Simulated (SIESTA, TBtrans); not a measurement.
# 4 layers of MgO(001) between Fe(100) leads (relaxed at zero bias, lead layers held): electron transport, part 3 of 4

Which level of theory is enough for the transmission of 4 layers of MgO(001) between Fe(100) leads (relaxed at zero bias, lead layers held)? The current runs along the third cell vector; the first and last atoms are layers of the leads.

SIESTA 5.4.2 and TBtrans 5.4.2; PBE, numerical atomic orbitals (DZP), PseudoDojo norm-conserving files converted to PSML; other levels are named step by step (the session's first sound run).

So far. Step 3 (Bulk run of the lead): SIESTA lists orbital radii in bohr. The longest on the lead's atoms, 6.58 bohr, is 3.48 Å, so two such orbitals overlap up to 6.96 Å; the nearest atoms of layers two apart are 10.11 Å apart. The projectors of the pseudopotentials let the Hamiltonian reach a little farther than the overlap. Step 4 (Self-consistent junction, 0 V, case PBE, DZP, periodic): This run is periodic; the leads' self-energies come in only at the next step.

## Step 5: Transmission at zero bias, case PBE, DZP, periodic

This step: PBE, numerical atomic orbitals (DZP), PseudoDojo norm-conserving files converted to PSML; Hamiltonian of the periodic cell between leads' self-energies (TBtrans 5.4.2).

With the Hamiltonian fixed, the transmission follows on an energy grid along the real axis; no further self-consistency is needed.

Input file TBT.fdf:

```
TS.Voltage 0 eV
TBT.HS DEV.TSHS
%block TBT.k
  18 0 0 0.0
  0 18 0 0.0
  0 0 1 0.0
%endblock TBT.k
%block TBT.Contour.line
  from -1.02 eV to 1.02 eV
  delta 0.04 eV
  method mid-rule
%endblock TBT.Contour.line
TBT.T.Bulk true
TBT.DOS.Gf true
TBT.T.Eig 0
TBT.Elecs.Eta 0.0001 eV
%include DEV.fdf
```

Started as:

```bash
$ OMP_NUM_THREADS=1 mpirun -n 4 tbtrans TBT.fdf > periodic.tbt0.out
```

What it wrote:

```text
[set-up: chosen lines alone; mixer, timer, moment and ruler lines and repeats of a warning are left out throughout]
                           *  WELCOME TO TBtrans  *
reinit: Reading from file TBT.fdf
reinit: System Label: DEV
tbt: Number of transport k-points = 164
tbt: Electronic temperature (reference)             =  300.0000 K
tbt: No applied bias
tbt:           >> Electrodes <<
tbt: >> Left
tbt:   Chemical shift                               =    0.000000 eV
tbt:   Electronic temperature                       =  300.000000 K
tbt:   Electrode self-energy imaginary Eta          =  0.1000E-03 eV
tbt: >> Right
tbt:   Chemical shift                               =    0.000000 eV
tbt:   Electronic temperature                       =  300.000000 K
tbt:   Electrode self-energy imaginary Eta          =  0.1000E-03 eV
ts:              >> TBtrans contour <<
 Left principal cell is perfect!
 Right principal cell is perfect!
Region (12): [A]-device
  [ 7 -- 18 ]
  [ 1 -- 6 ]
  [ 19 -- 24 ]
  [ 14 -- 18 ]
Region (3): [TRI] device region
tbt: [memory] sum of electrode and sparse: 10.090 MB
tbt: Estimated file size of DEV.TBT_UP.nc: 12.614 MB
[...]
Currents (ensure entire Fermi function window):
Left -> Right, V [V] / I [A]:  0.00000     V /  0.00000     A
Left -> Right, V [V] / P [W]:  0.00000     V /  0.00000     W
[...]
tbt: Estimated file size of DEV.TBT_DN.nc: 12.614 MB
[...]
Currents (ensure entire Fermi function window):
Left -> Right, V [V] / I [A]:  0.00000     V /  0.00000     A
Left -> Right, V [V] / P [W]:  0.00000     V /  0.00000     W
```

The job ended after 15 min (4 MPI ranks of Intel Xeon Platinum 8259CL at 2.50GHz (Skylake/Cascade Lake), shared host; peak memory 0.32 GiB).

Numbers from this step:

```yaml
transmission_of_spin_up: 0.002459
transmission_of_spin_down: 0.007526
open_channels_spin_up: 1.942
open_channels_spin_down: 0.8695
conductance: 0.002467 G₀
conductance_per_area: 2.39e12 S/m²
```

Each spin. Table of transmission by energy, zero at the Fermi level:

| energy (eV) | up | down |
| --- | --- | --- |
| -1.000 | 0.00172 | 3.6e-5 |
| -0.960 | 0.00173 | 3.2e-5 |
| -0.880 | 0.00169 | 5.5e-5 |
| -0.840 | 0.00170 | 1.1e-4 |
| -0.800 | 0.00173 | 2.1e-4 |
| -0.720 | 0.00183 | 2.1e-4 |
| -0.680 | 0.00187 | 1.7e-4 |
| -0.640 | 0.00191 | 9.3e-5 |
| -0.560 | 0.00201 | 5.9e-5 |
| -0.520 | 0.00205 | 4.9e-5 |
| -0.440 | 0.00213 | 3.7e-5 |
| -0.400 | 0.00217 | 3.2e-5 |
| -0.360 | 0.00221 | 2.9e-5 |
| -0.280 | 0.00228 | 2.5e-5 |
| -0.240 | 0.00232 | 2.1e-5 |
| -0.200 | 0.00234 | 1.9e-5 |
| -0.120 | 0.00239 | 1.7e-5 |
| -0.080 | 0.00242 | 3.3e-5 |
| -0.040 | 0.00244 | 9.9e-4 |
| 0.000 | 0.00246 | 0.00753 |
| 0.040 | 0.00249 | 1.2e-4 |
| 0.080 | 0.00250 | 2.2e-4 |
| 0.120 | 0.00252 | 3.8e-5 |
| 0.200 | 0.00256 | 0.00125 |
| 0.240 | 0.00258 | 4.9e-6 |
| 0.280 | 0.00260 | 5.8e-6 |
| 0.360 | 0.00264 | 7.0e-6 |
| 0.400 | 0.00266 | 8.1e-6 |
| 0.440 | 0.00268 | 9.2e-6 |
| 0.520 | 0.00272 | 1.2e-5 |
| 0.560 | 0.00274 | 3.2e-5 |
| 0.640 | 0.00278 | 5.3e-5 |
| 0.680 | 0.00280 | 5.7e-5 |
| 0.720 | 0.00282 | 6.0e-5 |
| 0.800 | 0.00286 | 1.6e-4 |
| 0.840 | 0.00288 | 1.4e-4 |
| 0.880 | 0.00291 | 7.8e-4 |
| 0.960 | 0.00296 | 1.4e-4 |
| 1.000 | 0.00299 | 1.5e-4 |

At the mean Fermi level; k in fractions of b1, b2. Transmission by k, spin up, the first 40 of 164 rows:

```
      k1       k2    weight         t
 -0.4444        0  0.006173   1.02e-4
 -0.3889        0  0.006173   2.60e-7
 -0.3333        0  0.006173   6.88e-5
 -0.2778        0  0.006173   6.61e-5
 -0.2222        0  0.006173   1.11e-4
 -0.1667        0  0.006173  0.003555
 -0.1111        0  0.006173   0.02176
-0.05556        0  0.006173   0.06332
       0        0  0.003086   0.09078
     0.5        0  0.003086  1.30e-10
 -0.4444  0.05556  0.006173   5.92e-5
 -0.3889  0.05556  0.006173   2.03e-6
 -0.3333  0.05556  0.006173   4.24e-5
 -0.2778  0.05556  0.006173   3.83e-5
 -0.2222  0.05556  0.006173   9.40e-5
 -0.1667  0.05556  0.006173  0.002507
 -0.1111  0.05556  0.006173   0.01514
-0.05556  0.05556  0.006173    0.0441
       0  0.05556  0.006173   0.06332
 0.05556  0.05556  0.006173    0.0441
  0.1111  0.05556  0.006173   0.01514
  0.1667  0.05556  0.006173  0.002507
  0.2222  0.05556  0.006173   9.40e-5
  0.2778  0.05556  0.006173   3.83e-5
  0.3333  0.05556  0.006173   4.24e-5
  0.3889  0.05556  0.006173   2.03e-6
  0.4444  0.05556  0.006173   5.92e-5
     0.5  0.05556  0.006173  6.22e-12
 -0.4444   0.1111  0.006173   6.79e-6
 -0.3889   0.1111  0.006173   9.86e-7
 -0.3333   0.1111  0.006173   2.11e-6
 -0.2778   0.1111  0.006173   1.93e-6
 -0.2222   0.1111  0.006173   5.53e-5
 -0.1667   0.1111  0.006173   9.13e-4
 -0.1111   0.1111  0.006173  0.005195
-0.05556   0.1111  0.006173   0.01514
       0   0.1111  0.006173   0.02176
 0.05556   0.1111  0.006173   0.01514
  0.1111   0.1111  0.006173  0.005195
  0.1667   0.1111  0.006173   9.13e-4
```

Mulliken DOS an atom, spin up over height of the atomic layer and energy from the Fermi level.

Ten even steps from '0' (0.00 states/eV) to '9' (1.69 states/eV), each cell a mean:
```
10000001
10000001
00000000
00000000
00000000
00000000
00000000
00000000
10000001
10000001
20000002
31000013
31000013
41000014
41000014
41000014
41000014
52000025
52000025
62000026
73000037
95000059
```
Columns: height of the atomic layer (Å) from 9.18 to 22.7 (not evenly spaced); rows upwards: energy from the Fermi level (eV) from -1 to 1.

At the mean Fermi level; k in fractions of b1, b2. Transmission by k, spin down, the first 40 of 164 rows:

| k1 | k2 | weight | t |
| --- | --- | --- | --- |
| -0.4444 | 0 | 0.006173 | 8.02e-5 |
| -0.3889 | 0 | 0.006173 | 4.76e-9 |
| -0.3333 | 0 | 0.006173 | 1.04e-9 |
| -0.2778 | 0 | 0.006173 | 2.94e-9 |
| -0.2222 | 0 | 0.006173 | 2.39e-9 |
| -0.1667 | 0 | 0.006173 | 2.30e-9 |
| -0.1111 | 0 | 0.006173 | 2.38e-8 |
| -0.05556 | 0 | 0.006173 | 1.37e-7 |
| 0 | 0 | 0.003086 | 6.12e-7 |
| 0.5 | 0 | 0.003086 | 8.12e-5 |
| -0.4444 | 0.05556 | 0.006173 | 2.05e-4 |
| -0.3889 | 0.05556 | 0.006173 | 0.002711 |
| -0.3333 | 0.05556 | 0.006173 | 5.41e-4 |
| -0.2778 | 0.05556 | 0.006173 | 0.006128 |
| -0.2222 | 0.05556 | 0.006173 | 7.12e-6 |
| -0.1667 | 0.05556 | 0.006173 | 6.19e-6 |
| -0.1111 | 0.05556 | 0.006173 | 9.73e-6 |
| -0.05556 | 0.05556 | 0.006173 | 6.04e-6 |
| 0 | 0.05556 | 0.006173 | 1.37e-7 |
| 0.05556 | 0.05556 | 0.006173 | 6.04e-6 |
| 0.1111 | 0.05556 | 0.006173 | 9.73e-6 |
| 0.1667 | 0.05556 | 0.006173 | 6.19e-6 |
| 0.2222 | 0.05556 | 0.006173 | 7.12e-6 |
| 0.2778 | 0.05556 | 0.006173 | 0.006128 |
| 0.3333 | 0.05556 | 0.006173 | 5.41e-4 |
| 0.3889 | 0.05556 | 0.006173 | 0.002711 |
| 0.4444 | 0.05556 | 0.006173 | 2.05e-4 |
| 0.5 | 0.05556 | 0.006173 | 9.78e-5 |
| -0.4444 | 0.1111 | 0.006173 | 1.19e-9 |
| -0.3889 | 0.1111 | 0.006173 | 0.01532 |
| -0.3333 | 0.1111 | 0.006173 | 0.2796 |
| -0.2778 | 0.1111 | 0.006173 | 9.16e-5 |
| -0.2222 | 0.1111 | 0.006173 | 5.53e-6 |
| -0.1667 | 0.1111 | 0.006173 | 1.59e-5 |
| -0.1111 | 0.1111 | 0.006173 | 4.21e-5 |
| -0.05556 | 0.1111 | 0.006173 | 9.73e-6 |
| 0 | 0.1111 | 0.006173 | 2.38e-8 |
| 0.05556 | 0.1111 | 0.006173 | 9.73e-6 |
| 0.1111 | 0.1111 | 0.006173 | 4.21e-5 |
| 0.1667 | 0.1111 | 0.006173 | 1.59e-5 |

Mulliken DOS an atom, spin down over height of the atomic layer and energy from the Fermi level.

log10 of the mean of each cell in states/eV. Values, 12 rows by 8 columns:
```
-0.1  0.6 -0.8 -1.9 -2.0 -0.8  0.5 -0.2
-0.8 -0.5 -2.4 -3.1 -3.1 -2.4 -0.5 -0.8
-1.1 -0.6 -2.5 -3.4 -3.4 -2.5 -0.5 -1.1
-1.3 -0.6 -2.6 -3.6 -3.6 -2.5 -0.6 -1.3
 0.2  1.1 -0.7 -3.2 -3.2 -0.9  0.8  0.0
-0.7 -0.1 -1.8 -3.2 -3.2 -1.8 -0.1 -0.7
-0.6 -0.2 -1.9 -3.4 -3.4 -1.9 -0.2 -0.6
-0.4 -0.4 -2.0 -3.5 -3.5 -2.0 -0.4 -0.4
-0.3 -0.3 -1.9 -3.2 -3.2 -1.9 -0.3 -0.3
-0.1 -0.2 -1.7 -3.0 -3.0 -1.7 -0.2 -0.1
 0.0 -0.1 -1.6 -3.0 -3.0 -1.6 -0.1  0.0
-0.1 -0.2 -1.8 -3.2 -3.2 -1.8 -0.2 -0.1
```
Columns: height of the atomic layer (Å) from 9.18 to 22.7 (not evenly spaced); rows upwards: energy from the Fermi level (eV) from -1 to 1.

Each spin. Open channels of the lead against energy, zero at the Fermi level:

```
energy (eV)     up   down
     -1.000   2.66   2.23
     -0.920   2.83   2.31
     -0.880   2.70   2.38
     -0.800   2.56   2.68
     -0.720   2.35   2.63
     -0.640   2.35   2.51
     -0.600   2.30   2.44
     -0.520   2.32   2.23
     -0.440   2.16   1.94
     -0.360   2.26   1.73
     -0.320   2.18   1.57
     -0.240   2.21   1.15
     -0.160   2.18   1.09
     -0.120   2.10  0.980
     -0.040   2.05  0.870
      0.000   1.94  0.870
      0.040   1.86  0.845
      0.120   1.56  0.808
      0.160   1.43  0.808
      0.240   1.21  0.783
      0.320   1.07  0.796
      0.360  0.978  0.820
      0.440  0.978  0.882
      0.520   1.05  0.814
      0.600   1.10   1.01
      0.640   1.10   1.07
      0.720   1.10   1.16
      0.800   1.10   1.23
      0.880   1.11   1.57
      0.920   1.13   1.59
      1.000   1.13   1.90
```

The conductance is 0.00247 G0. That is a thermal mean; T at the Fermi level itself gives 0.00499 G0, and T(E) is not smooth near it. One point of the energy grid, at -0.00 eV, carries about 67 % of the thermally weighted sum, so the grid doesn't resolve T(E) there and the value is uncertain. By hand: With G0 = 2e²/h = 77.48 µS, G = 0.00247 × 77.48 µS = 0.191 µS, a resistance of 5.23 MΩ a cell. Per area that is a resistance of 0.419 Ω µm². The largest transmission for spin up lies at normal incidence, 0.091. The largest transmission for spin down lies at k = (-0.33, 0.11), 0.28.

## Step 6: The junction at zero bias, case basis SZP

This step: PBE, numerical atomic orbitals (SZP), PseudoDojo norm-conserving files converted to PSML; periodic run of the junction (SIESTA 5.4.2).

Changed here: basis SZP. A smaller basis is cheaper as a rule and a larger one more complete; the conductance shows what that is worth. The electrode was run again at this level first.

Input file DEV.fdf:

```
SystemLabel DEV
NumberOfAtoms 24
NumberOfSpecies 3
%block ChemicalSpeciesLabel
  1 26 Fe
  2 8 O
  3 12 Mg
%endblock ChemicalSpeciesLabel
LatticeConstant 1.0 Ang
%block LatticeVectors
  2.830000 0.000000 0.000000
  0.000000 2.830000 0.000000
  0.000000 0.000000 31.845000
%endblock LatticeVectors
AtomicCoordinatesFormat Ang
%block AtomicCoordinatesAndAtomicSpecies
  0.000000 0.000000 0.707500 1
  1.415000 1.415000 2.122500 1
  0.000000 0.000000 3.537500 1
  1.415000 1.415000 4.952500 1
  0.000000 0.000000 6.367500 1
  1.415000 1.415000 7.782500 1
  -0.000000 0.000000 9.177990 1
  1.415000 1.415000 10.498462 1
  1.415000 1.415000 12.701100 2
  -0.000000 0.000000 12.647484 3
  -0.000000 0.000000 14.838431 2
  1.415000 1.415000 14.844836 3
  1.415000 1.415000 17.006199 2
  0.000000 0.000000 17.000551 3
  -0.000000 -0.000000 19.143415 2
  1.415000 1.415000 19.197842 3
  0.000000 0.000000 21.346459 1
  1.415000 1.415000 22.667037 1
  0.000000 0.000000 24.062500 1
  1.415000 1.415000 25.477500 1
  0.000000 0.000000 26.892500 1
  1.415000 1.415000 28.307500 1
  0.000000 0.000000 29.722500 1
  1.415000 1.415000 31.137500 1
%endblock AtomicCoordinatesAndAtomicSpecies
%block DM.InitSpin
  1 2.50
  2 2.50
  3 2.50
  4 2.50
  5 2.50
  6 2.50
  7 2.50
  8 2.50
  17 2.50
  18 2.50
  19 2.50
  20 2.50
  21 2.50
  22 2.50
  23 2.50
  24 2.50
%endblock DM.InitSpin
XC.Functional GGA
XC.Authors PBE
PAO.BasisSize SZP
PAO.EnergyShift 0.01 Ry
PAO.SplitNorm 0.15
Mesh.Cutoff 300 Ry
ElectronicTemperature 300 K
Spin polarized
MaxSCFIterations 200
SCF.MustConverge true
SCF.DM.Tolerance 0.0001
SCF.H.Tolerance 0.001 eV
SCF.Mixer.Method Pulay
SCF.Mixer.Weight 0.05
SCF.Mixer.History 10
WriteMullikenPop 1
%block kgrid.MonkhorstPack
  10 0 0 0.0
  0 10 0 0.0
  0 0 2 0.0
%endblock kgrid.MonkhorstPack
%block TS.Elecs
  Left
  Right
%endblock TS.Elecs
%block TS.Elec.Left
  HS ELEC.TSHS
  DM-init bulk
  chemical-potential Left
  semi-inf-direction -A3
  electrode-position 1
  bulk true
  Eta 0.0001 eV
  Out-of-core true
  tbt.Out-of-core false
%endblock TS.Elec.Left
%block TS.Elec.Right
  HS ELEC.TSHS
  DM-init bulk
  chemical-potential Right
  semi-inf-direction +A3
  electrode-position end -1
  bulk true
  Eta 0.0001 eV
  Out-of-core true
  tbt.Out-of-core false
%endblock TS.Elec.Right
%block TS.ChemPots
  Left
  Right
%endblock TS.ChemPots
%block TS.ChemPot.Left
  mu V/2
  contour.eq
    begin
      C-Left
      T-Left
    end
%endblock TS.ChemPot.Left
%block TS.Contour.C-Left
  part circle
  from -110.0 eV + V/2 to -10 kT + V/2
  points 40
  method g-legendre
%endblock TS.Contour.C-Left
%block TS.Contour.T-Left
  part tail
  from prev to inf
  points 10
  method g-fermi
%endblock TS.Contour.T-Left
%block TS.ChemPot.Right
  mu -V/2
  contour.eq
    begin
      C-Right
      T-Right
    end
%endblock TS.ChemPot.Right
%block TS.Contour.C-Right
  part circle
  from -110.0 eV - V/2 to -10 kT - V/2
  points 40
  method g-legendre
%endblock TS.Contour.C-Right
%block TS.Contour.T-Right
  part tail
  from prev to inf
  points 10
  method g-fermi
%endblock TS.Contour.T-Right
TS.Elecs.Neglect.Principal true
TS.Contours.Eq.Pole 2.5 eV
%block TS.Contours.nEq
  neq
%endblock TS.Contours.nEq
%block TS.Contour.nEq.neq
  part line
  from -|V|/2 - 5 kT to |V|/2 + 5 kT
  delta 0.02 eV
  method mid-rule
%endblock TS.Contour.nEq.neq
Diag.ParallelOverK true
SaveElectrostaticPotential true
DM.UseSaveDM true
SolutionMethod diagon
TS.HS.Save true
```

Started as:

```bash
$ OMP_NUM_THREADS=1 mpirun -n 4 siesta DEV.fdf > szp.scf0.out
```

What it wrote:

```text
[...]
initatomlists: Number of atoms, orbitals, and projectors:     24   276   372
siesta: k-grid: Number of k-points = 116
Attempting to read DM from file... Failed...
InitMesh: MESH = 30 x 30 x 360 = 324000
[...]
iscf     Eharris(eV)        E_KS(eV)     FreeEng(eV)     dDmax    Ef(eV) dHmax(eV)
[...]
scf:   46   -62813.073334   -62813.073334   -62813.113554  0.000011 -3.776597  0.001212
   scf:   47   -62813.073330   -62813.073332   -62813.113554  0.000021 -3.776639  0.001336
   scf:   48   -62813.073329   -62813.073331   -62813.113554  0.000033 -3.776671  0.001299
   scf:   49   -62813.073330   -62813.073331   -62813.113555  0.000006 -3.776667  0.000930
[...]
SCF Convergence by DM+H criterion
max |DM_out - DM_in|         :     0.0000061054
max |H_out - H_in|      (eV) :     0.0009302235
SCF cycle converged after 49 iterations
siesta:         Total =  -62813.073331
siesta:         Fermi =      -3.776667
Job completed
```

Run time: 7.2 min. Hardware: 4 MPI ranks; peak memory 1 GiB.

Numbers from this step:

- free energy: -62813.1136 eV
- Fermi energy: -3.777 eV
- orbitals: 276

Mulliken moment by atom:

| atom | Mulliken moment (μB) |
| --- | --- |
| Fe1 | 2.13 |
| Fe2 | 2.14 |
| Fe3 | 2.18 |
| Fe4 | 2.17 |
| Fe5 | 2.18 |
| Fe6 | 2.29 |
| Fe7 | 2.27 |
| Fe8 | 3.04 |
| O9 | 0.04 |
| Mg10 | -0.08 |
| O11 | 0.00 |
| Mg12 | 0.01 |
| O13 | 0.00 |
| Mg14 | 0.01 |
| O15 | 0.04 |
| Mg16 | -0.08 |
| Fe17 | 3.04 |
| Fe18 | 2.27 |
| Fe19 | 2.29 |
| Fe20 | 2.18 |
| Fe21 | 2.17 |
| Fe22 | 2.18 |
| Fe23 | 2.14 |
| Fe24 | 2.13 |

The largest force on an atom between the electrode layers is 0.40 eV/Å.

(Part 3 of 4 ends here.)

[Logs are printed without paths, hosts, clocks, repeated set-up lines and the standing remarks that a program may print on its own settings, such as how far it seeks lower states.]

[Hosts, paths, dates, database ids (printed as entryN), source tags and the programs' standing remarks are cut or masked in the printed files.]

[The hand estimate by Mott's formula is printed only where it lies within 25 % of the full integral.]
